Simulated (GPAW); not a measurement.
**Screening of a field by 1T-NiS2 monolayer**

Aim: the dipole that a field along the normal induces in 1T-NiS2 monolayer.

Method: GPAW, PAW setups; layer in a repeated cell with vacuum, relaxation of atoms and in-plane cell, in the first sound run; inputs show where later runs differ, in GPAW 26.7.0.

## (1) Starting point

The cell holds 3 atoms: 2 S and 1 Ni. Its edges and angles: a = 3.350 Å, b = 3.350 Å, c = 20.037 Å, α = 90.0°, β = 90.0°, γ = 120.0°. Vacuum lies along c.

## (2) Relaxing the atoms

Forces are removed first; all later runs use this geometry.

File run.py:

```python
import json
import numpy as np
from ase import Atoms
from ase.filters import FrechetCellFilter
from ase.optimize import BFGS
from gpaw import GPAW, PW

slab = Atoms(
    ['S', 'Ni', 'S'],
    positions=[
        [1.67500, 0.96706, 9.00000],
        [0.00000, 0.00000, 10.01871],
        [-0.00000, 1.93412, 11.03741]],
    cell=[[3.35, 0.0, 0.0], [-1.675, 2.90119, 0.0], [0.0, 0.0, 20.0374]],
    pbc=[True, True, True])

slab.calc = GPAW(mode=PW(600), xc='PBE', kpts={'size': (9, 9, 1), 'gamma': True},
                 occupations={'name': 'fermi-dirac', 'width': 0.05}, nbands='160%',
                 convergence={'density': 1e-05}, maxiter=200,
                 symmetry={'tolerance': 1e-3}, txt='slab.txt')
result = {}
# The in-plane cell is free; stress needs a cell that repeats along all three vectors
path = []
opt = BFGS(FrechetCellFilter(slab, mask=[1, 1, 0, 0, 0, 1]), maxstep=0.2)
opt.attach(lambda: path.append((slab.get_potential_energy(), slab.positions.tolist(), slab.get_forces().tolist())))
result['relaxed'] = bool(opt.run(fmax=0.02, steps=45))
result['path'] = path
result['cell'] = slab.cell.tolist()
print('in-plane lattice', slab.cell.cellpar().round(4)[[0, 1, 5]])
energy = slab.get_potential_energy()
fermi = slab.calc.get_fermi_level()
v = slab.calc.get_electrostatic_potential().mean((0, 1)) - fermi
n = slab.calc.get_pseudo_density().mean((0, 1))
L = slab.cell[2, 2]
z = np.arange(len(v)) * L / len(v)
low, high = slab.positions[:, 2].min(), slab.positions[:, 2].max()
below, above = np.interp([low - 6.8, high + 6.8], z, v)
slopes = [np.interp(x, z, np.gradient(v, z)) for x in (low - 6.8, high + 6.8)]
eps = np.array([[slab.calc.get_eigenvalues(k, s) for k in range(len(slab.calc.get_ibz_k_points()))]
                for s in range(slab.calc.get_number_of_spins())]) - fermi
top, bottom = eps[eps < 0].max(), eps[eps > 0].min()
dipole = slab.get_dipole_moment()[2]
print(f'energy {energy:.4f} eV, Fermi level {fermi:.4f} eV, dipole {dipole:.5f} e A')
print(f'potential 6.8 A off the faces, from the Fermi level: lower {below:.4f} eV, upper {above:.4f} eV')
print(f'slope of the potential there: lower {slopes[0]:.5f}, upper {slopes[1]:.5f} eV/A')
print(f'nearest levels on the mesh: {top:.4f} and {bottom:.4f} eV')
print('magnetic moment', round(slab.get_magnetic_moment(), 3))
result.update(energy=energy, fermi=fermi, dipole=dipole, below=below, above=above, slopes=slopes, edges=[top, bottom],
              z=z.tolist(), v=v.tolist(), n=n.tolist(), positions=slab.positions.tolist(),
              forces=slab.get_forces(apply_constraint=False).tolist(), moments=slab.get_magnetic_moments().tolist())
json.dump(result, open('result.json', 'w'))
```

Started as:

```sh
OMP_NUM_THREADS=1 OPENBLAS_NUM_THREADS=1 python run.py
```

Output:

```text
Step          Energy          fmax
BFGS:    0      -15.831465        2.158935
BFGS:    1      -15.981721        1.544202
BFGS:    2      -16.132983        0.361984
BFGS:    3      -16.140355        0.279092
BFGS:    4      -16.145580        0.312961
BFGS:    5      -16.153053        0.272098
BFGS:    6      -16.158437        0.142466
BFGS:    7      -16.160147        0.047212
BFGS:    8      -16.160321        0.006289
in-plane lattice [  3.3531   3.3531 120.    ]
energy -16.1602 eV, Fermi level -2.5521 eV, dipole 0.00007 e A
potential 6.8 A off the faces, from the Fermi level: lower 5.5557 eV, upper 5.5553 eV
slope of the potential there: lower 0.00012, upper 0.00008 eV/A
nearest levels on the mesh: -0.2752 and 0.3401 eV
magnetic moment 0.0
```

Elapsed: 3.8 min, on 1 thread of Arm Neoverse V2, shared host; peak memory 0.36 GiB.

This run has no spin polarisation, although Ni can carry a moment.

Numbers from this step:

```
dipole along the normal                    : 6.57e-5 e·Å
levels nearest the Fermi level on the mesh : -0.2752, 0.3401 eV from the Fermi level
```

Electrostatic potential energy of an electron (without an applied field's), less the Fermi level, planar mean against z:

```csv
z (Å),"electrostatic potential energy of an electron (without an applied field's), less the Fermi level, planar mean (eV)"
0,5.56
1,5.56
2,5.56
3,5.56
4,5.56
5,5.56
6,5.55
7,5.40
8,2.18
9,-15.2
10,-10.3
11,-14.4
12,1.77
13,5.38
14,5.55
15,5.55
16,5.56
17,5.56
18,5.56
19,5.56
```

Table of pseudo valence density, planar mean by z:

```csv
z (Å),"pseudo valence density, planar mean (e/Å³)"
5.5,9.4e-5
6.0,4.0e-4
6.5,0.00175
7.0,0.00805
7.5,0.0384
8.0,0.165
8.5,0.374
9.0,0.437
9.5,0.721
10.0,2.19
10.5,0.796
11.0,0.452
11.5,0.378
12.0,0.182
12.5,0.0435
13.0,0.00914
13.5,0.00198
14.0,4.5e-4
14.5,1.1e-4
```

The relaxation lowered the energy of the cell by 0.329 eV (energies extrapolated to zero smearing; the optimiser's log prints free energies). The largest force left on a free atom is 0.0063 eV/Å.

## (3) Plane waves, PBE

The work function is the vacuum plateau of the electrostatic potential less the Fermi level; a dipole layer lets the two faces have plateaus of their own.

This step: GPAW, PAW setups; slab in vacuum (GPAW 26.7.0).

The cell differs from the one that the last finished run ended in (c 20.037 → 20.353 Å).

run.py: that of step 2 with these lines changed.

```diff
@@ -3,4 +3,2 @@
 from ase import Atoms
-from ase.filters import FrechetCellFilter
-from ase.optimize import BFGS
 from gpaw import GPAW, PW
@@ -10,21 +8,14 @@
     positions=[
-        [1.67500, 0.96706, 9.00000],
-        [0.00000, 0.00000, 10.01871],
-        [-0.00000, 1.93412, 11.03741]],
-    cell=[[3.35, 0.0, 0.0], [-1.675, 2.90119, 0.0], [0.0, 0.0, 20.0374]],
-    pbc=[True, True, True])
+        [1.67657, 0.96797, 9.00000],
+        [0.00000, 0.00000, 10.17643],
+        [-0.00000, 1.93593, 11.35285]],
+    cell=[[3.35314, 0.0, 0.0], [-1.67657, 2.90391, 0.0], [0.0, 0.0, 20.3528]],
+    pbc=[True, True, False])
 
-slab.calc = GPAW(mode=PW(600), xc='PBE', kpts={'size': (9, 9, 1), 'gamma': True},
+slab.calc = GPAW(mode=PW(400), xc='PBE', kpts={'size': (9, 9, 1), 'gamma': True},
                  occupations={'name': 'fermi-dirac', 'width': 0.05}, nbands='160%',
                  convergence={'density': 1e-05}, maxiter=200,
+                 poissonsolver={'dipolelayer': 'xy'},
                  symmetry={'tolerance': 1e-3}, txt='slab.txt')
 result = {}
-# The in-plane cell is free; stress needs a cell that repeats along all three vectors
-path = []
-opt = BFGS(FrechetCellFilter(slab, mask=[1, 1, 0, 0, 0, 1]), maxstep=0.2)
-opt.attach(lambda: path.append((slab.get_potential_energy(), slab.positions.tolist(), slab.get_forces().tolist())))
-result['relaxed'] = bool(opt.run(fmax=0.02, steps=45))
-result['path'] = path
-result['cell'] = slab.cell.tolist()
-print('in-plane lattice', slab.cell.cellpar().round(4)[[0, 1, 5]])
 energy = slab.get_potential_energy()
```

Output:

```text
energy -16.1001 eV, Fermi level -2.5995 eV, dipole 0.00040 e A
potential 6.8 A off the faces, from the Fermi level: lower 5.5612 eV, upper 5.5529 eV
slope of the potential there: lower 0.00002, upper -0.00002 eV/A
nearest levels on the mesh: -0.2769 and 0.3419 eV
magnetic moment 0.0
```

Run time: 18 s. Hardware: 1 thread; peak memory 0.18 GiB.

Numbers from this step:

```
dipole along the normal                    : 3.98e-4 e·Å
levels nearest the Fermi level on the mesh : -0.2769, 0.3419 eV from the Fermi level
upper work function                        : 5.553 eV
lower work function                        : 5.561 eV
upper ionisation energy                    : 5.830 eV
```

Electrostatic potential energy of an electron (without an applied field's), less the Fermi level, planar mean against z:

```csv
z (Å),"electrostatic potential energy of an electron (without an applied field's), less the Fermi level, planar mean (eV)"
0.0,5.56
0.5,5.56
1.0,5.56
1.5,5.56
2.0,5.56
2.5,5.56
3.0,5.56
3.5,5.56
4.0,5.56
4.5,5.56
5.0,5.56
5.5,5.56
6.0,5.56
6.5,5.54
7.0,5.46
7.5,5.11
8.0,3.46
8.5,-3.64
9.0,-16.9
9.5,-8.01
10.0,-9.50
10.5,-8.17
11.0,-10.5
11.5,-14.5
12.0,-0.512
12.5,4.23
13.0,5.26
13.5,5.49
14.0,5.54
14.5,5.55
15.0,5.55
15.5,5.55
16.0,5.55
16.5,5.55
17.0,5.55
17.5,5.55
18.0,5.55
18.5,5.55
19.0,5.55
19.5,5.55
20.0,5.55
```

The pseudo valence density, planar mean by z:

z (Å), pseudo valence density, planar mean (e/Å³) and a bar:
```
        5       0.00 
        6       0.00 
        7       0.00 
        8       0.11 ##
        9       0.39 ######
       10       1.80 ##############################
       11       0.51 #########
       12       0.26 ####
       13       0.02 
       14       0.00 
       15       0.00
```

The layer is gapped, so the Fermi level lies somewhere inside the gap, set by smearing and numerics, and these work functions are no property of the material; the band edges below the vacuum level are. The potential is flat to 1.9e-5 eV/Å where it is read, so the vacuum is wide enough.

## (4) In a field

A uniform field along the normal polarises the slab; the atoms stay fixed, so this is the electronic response alone.

run.py: that of step 3 with these lines changed.

```diff
@@ -4,2 +4,3 @@
 from gpaw import GPAW, PW
+from gpaw.external import ConstantElectricField
 
@@ -18,2 +19,3 @@
                  poissonsolver={'dipolelayer': 'xy'},
+                 external=ConstantElectricField(-0.2, [0, 0, 1]),
                  symmetry={'tolerance': 1e-3}, txt='slab.txt')
```

Output:

```text
energy -16.1049 eV, Fermi level -2.6015 eV, dipole -0.04814 e A
potential 6.8 A off the faces, from the Fermi level: lower 5.1126 eV, upper 6.0073 eV
slope of the potential there: lower 0.00002, upper 0.00000 eV/A
nearest levels on the mesh: -0.2769 and 0.3417 eV
magnetic moment 0.0
```

The job ended after 71 s (1 thread; peak memory 0.25 GiB).

This step gave:

```yaml
dipole_along_the_normal: -0.04814 e·Å
levels_nearest_the_fermi_level_on_the_mesh: -0.2769, 0.3417 eV from the Fermi level
potential_below_the_slab_the_applied_field_s_own_ramp_left_out: 5.113 eV from the Fermi level
potential_above_the_slab_the_applied_field_s_own_ramp_left_out: 6.007 eV from the Fermi level
```

The electrostatic potential energy of an electron (without an applied field's), less the Fermi level, planar mean by z:

```csv
z (Å),"electrostatic potential energy of an electron (without an applied field's), less the Fermi level, planar mean (eV)"
0,5.56
1,5.11
2,5.11
3,5.11
4,5.11
5,5.11
6,5.11
7,5.02
8,3.07
9,-17.2
10,-9.54
11,-10.4
12,-0.167
13,5.70
14,5.99
15,6.01
16,6.01
17,6.01
18,6.01
19,6.01
20,5.95
```

The dipole is now -0.0481 e Å, against 4.0e-4 in the run without a field.

## (5) In a field

run.py: that of step 4 with these lines changed.

```diff
@@ -19,3 +19,3 @@
                  poissonsolver={'dipolelayer': 'xy'},
-                 external=ConstantElectricField(-0.2, [0, 0, 1]),
+                 external=ConstantElectricField(-0.1, [0, 0, 1]),
                  symmetry={'tolerance': 1e-3}, txt='slab.txt')
```

Output:

```text
energy -16.1012 eV, Fermi level -2.6000 eV, dipole -0.02406 e A
potential 6.8 A off the faces, from the Fermi level: lower 5.3343 eV, upper 5.7815 eV
slope of the potential there: lower 0.00001, upper -0.00000 eV/A
nearest levels on the mesh: -0.2769 and 0.3417 eV
magnetic moment 0.0
```

Wall time 68 s (1 thread); peak memory 0.25 GiB.

Numbers from this step:

| Item | Value |
| --- | --- |
| dipole along the normal | -0.02406 e·Å |
| potential below the slab, the applied field's own ramp left out | 5.334 eV from the Fermi level |
| potential above the slab, the applied field's own ramp left out | 5.782 eV from the Fermi level |

Table of electrostatic potential energy of an electron (without an applied field's), less the Fermi level, planar mean by z:

```csv
z (Å),"electrostatic potential energy of an electron (without an applied field's), less the Fermi level, planar mean (eV)"
0,5.56
1,5.33
2,5.33
3,5.33
4,5.33
5,5.33
6,5.33
7,5.24
8,3.26
9,-17.1
10,-9.52
11,-10.5
12,-0.338
13,5.48
14,5.76
15,5.78
16,5.78
17,5.78
18,5.78
19,5.78
20,5.76
```

The dipole is now -0.0241 e Å, against 4.0e-4 in the run without a field.

## (6) Field on

run.py: that of step 5 with these lines changed.

```diff
@@ -19,3 +19,3 @@
                  poissonsolver={'dipolelayer': 'xy'},
-                 external=ConstantElectricField(-0.1, [0, 0, 1]),
+                 external=ConstantElectricField(-0.05, [0, 0, 1]),
                  symmetry={'tolerance': 1e-3}, txt='slab.txt')
```

Output:

```text
energy -16.1003 eV, Fermi level -2.5997 eV, dipole -0.01203 e A
potential 6.8 A off the faces, from the Fermi level: lower 5.4456 eV, upper 5.6692 eV
slope of the potential there: lower 0.00001, upper -0.00000 eV/A
nearest levels on the mesh: -0.2769 and 0.3417 eV
magnetic moment 0.0
```

The job ended after 68 s (1 thread; peak memory 0.25 GiB).

## (7) In a field

run.py: that of step 6 with these lines changed.

```diff
@@ -19,3 +19,3 @@
                  poissonsolver={'dipolelayer': 'xy'},
-                 external=ConstantElectricField(-0.05, [0, 0, 1]),
+                 external=ConstantElectricField(0.05, [0, 0, 1]),
                  symmetry={'tolerance': 1e-3}, txt='slab.txt')
```

Output:

```text
energy -16.1003 eV, Fermi level -2.5997 eV, dipole 0.01203 e A
potential 6.8 A off the faces, from the Fermi level: lower 5.6692 eV, upper 5.4456 eV
slope of the potential there: lower 0.00000, upper -0.00001 eV/A
nearest levels on the mesh: -0.2769 and 0.3417 eV
magnetic moment 0.0
```

Elapsed: 68 s, on 1 thread; peak memory 0.25 GiB.

The electrostatic potential energy of an electron (without an applied field's), less the Fermi level, planar mean by z:

z (Å), electrostatic potential energy of an electron (without an applied field's), less the Fermi level, planar mean (eV) and a bar from the least value:
```
        0        5.6 ##############################
        1        5.7 ##############################
        2        5.7 ##############################
        3        5.7 ##############################
        4        5.7 ##############################
        5        5.7 ##############################
        6        5.7 ##############################
        7        5.6 ##############################
        8        3.6 ###########################
        9      -16.9 
       10       -9.5 ##########
       11      -10.6 ########
       12       -0.6 ######################
       13        5.2 #############################
       14        5.4 ##############################
       15        5.4 ##############################
       16        5.4 ##############################
       17        5.4 ##############################
       18        5.4 ##############################
       19        5.4 ##############################
       20        5.5 ##############################
```

## (8) In a field

run.py: that of step 7 with these lines changed.

```diff
@@ -19,3 +19,3 @@
                  poissonsolver={'dipolelayer': 'xy'},
-                 external=ConstantElectricField(0.05, [0, 0, 1]),
+                 external=ConstantElectricField(0.1, [0, 0, 1]),
                  symmetry={'tolerance': 1e-3}, txt='slab.txt')
```

Output:

```text
energy -16.1012 eV, Fermi level -2.6000 eV, dipole 0.02406 e A
potential 6.8 A off the faces, from the Fermi level: lower 5.7815 eV, upper 5.3343 eV
slope of the potential there: lower 0.00000, upper -0.00001 eV/A
nearest levels on the mesh: -0.2769 and 0.3417 eV
magnetic moment 0.0
```

Wall time 68 s (1 thread); peak memory 0.25 GiB.

Electrostatic potential energy of an electron (without an applied field's), less the Fermi level, planar mean against z:

```csv
z (Å),"electrostatic potential energy of an electron (without an applied field's), less the Fermi level, planar mean (eV)"
0,5.56
1,5.78
2,5.78
3,5.78
4,5.78
5,5.78
6,5.78
7,5.68
8,3.65
9,-16.8
10,-9.49
11,-10.6
12,-0.678
13,5.05
14,5.32
15,5.33
16,5.33
17,5.33
18,5.33
19,5.33
20,5.36
```

The dipole is now 0.0241 e Å, against 4.0e-4 in the run without a field.

## (9) In a field

run.py: that of step 8 with these lines changed.

```diff
@@ -19,3 +19,3 @@
                  poissonsolver={'dipolelayer': 'xy'},
-                 external=ConstantElectricField(0.1, [0, 0, 1]),
+                 external=ConstantElectricField(0.2, [0, 0, 1]),
                  symmetry={'tolerance': 1e-3}, txt='slab.txt')
```

Output:

```text
energy -16.1049 eV, Fermi level -2.6015 eV, dipole 0.04814 e A
potential 6.8 A off the faces, from the Fermi level: lower 6.0073 eV, upper 5.1126 eV
slope of the potential there: lower -0.00000, upper -0.00002 eV/A
nearest levels on the mesh: -0.2769 and 0.3417 eV
magnetic moment 0.0
```

Run time: 71 s. Hardware: 1 thread; peak memory 0.25 GiB.

Table of electrostatic potential energy of an electron (without an applied field's), less the Fermi level, planar mean by z:

```csv
z (Å),"electrostatic potential energy of an electron (without an applied field's), less the Fermi level, planar mean (eV)"
0.0,5.56
0.5,6.01
1.0,6.01
1.5,6.01
2.0,6.01
2.5,6.01
3.0,6.01
3.5,6.01
4.0,6.01
4.5,6.01
5.0,6.01
5.5,6.01
6.0,6.00
6.5,5.98
7.0,5.90
7.5,5.53
8.0,3.84
8.5,-3.33
9.0,-16.7
9.5,-7.87
10.0,-9.47
10.5,-8.24
11.0,-10.7
11.5,-14.7
12.0,-0.848
12.5,3.83
13.0,4.84
13.5,5.05
14.0,5.10
14.5,5.11
15.0,5.11
15.5,5.11
16.0,5.11
16.5,5.11
17.0,5.11
17.5,5.11
18.0,5.11
18.5,5.11
19.0,5.11
19.5,5.11
20.0,5.17
```

The dipole is now 0.0481 e Å, against 4.0e-4 in the run without a field.

## (10) Field on

run.py: that of step 9 with these lines changed.

```diff
@@ -19,3 +19,3 @@
                  poissonsolver={'dipolelayer': 'xy'},
-                 external=ConstantElectricField(0.2, [0, 0, 1]),
+                 external=ConstantElectricField(0.3, [0, 0, 1]),
                  symmetry={'tolerance': 1e-3}, txt='slab.txt')
```

Output:

```text
energy -16.1109 eV, Fermi level -2.6040 eV, dipole 0.07223 e A
potential 6.8 A off the faces, from the Fermi level: lower 6.2346 eV, upper 4.8921 eV
slope of the potential there: lower -0.00001, upper -0.00002 eV/A
nearest levels on the mesh: -0.2769 and 0.3416 eV
magnetic moment 0.0
```

Run time: 74 s. Hardware: 1 thread; peak memory 0.25 GiB.

The dipole is now 0.0722 e Å, against 4.0e-4 in the run without a field.

## (11) The series

The members are put on one axis.

This step: induced dipole against applied field (GPAW 26.7.0).

Dipole along the normal against field:

```csv
field (V/Å),dipole along the normal (e·Å)
-0.200,-0.0481
-0.100,-0.0241
-0.050,-0.0120
0.000,4.0e-4
0.050,0.0120
0.100,0.0241
0.200,0.0481
0.300,0.0722
```

## (12) Results

| Quantity | Value |
| --- | --- |
| work function, upper and lower face (Fermi level placed in the gap by the smearing) | 5.553 and 5.561 eV |
| ionisation energy from the upper face (highest filled level on the mesh) | 5.83 eV |
| electron affinity from the upper face (lowest empty Kohn-Sham level on the mesh) | 5.21 eV |
| dipole along the normal | 4.0e-4 e Å |
| induced dipole per field | 0.241 e Å per V/Å |
| out-of-plane polarisability per area, α/(ε0 A) | 4.47 Å |

**Reading.** The field induces 0.241 e Å per V/Å, a polarisable thickness α/(ε0 A) of 4.47 Å beside 2.35 Å between the outermost nuclei. A perfect conductor would give the distance between its two image planes; a dielectric of thickness t gives t(1 - 1/ε). The levels nearest the Fermi level on the mesh lie 0.619 eV apart, so the slab is gapped there: the smearing puts the Fermi level inside the gap, and from either face the ionisation energy is the work function plus 0.28 eV. Both are Kohn-Sham levels on the mesh, and semilocal gaps are too small, so the affinity tends to come out too large and the ionisation energy too small. The induced dipole is linear in the field over this range. The small printed dipole stands for a step of -7.4 meV from the lower to the upper face, and the probes find -8.3 meV; values this small are near the numerical noise of both. The runs had no spin polarisation, so a magnetic state, which thin layers of d-metal atoms can have, wasn't tested. The layer's cell and atoms come from the relaxation; spin-orbit coupling and temperature are left out.

[Logs are printed without paths, hosts, clocks, repeated set-up lines and the standing remarks that a program may print on its own settings, such as how far it seeks lower states.]

[Hosts, paths, dates, database ids (printed as entryN), source tags and the programs' standing remarks are cut or masked in the printed files.]
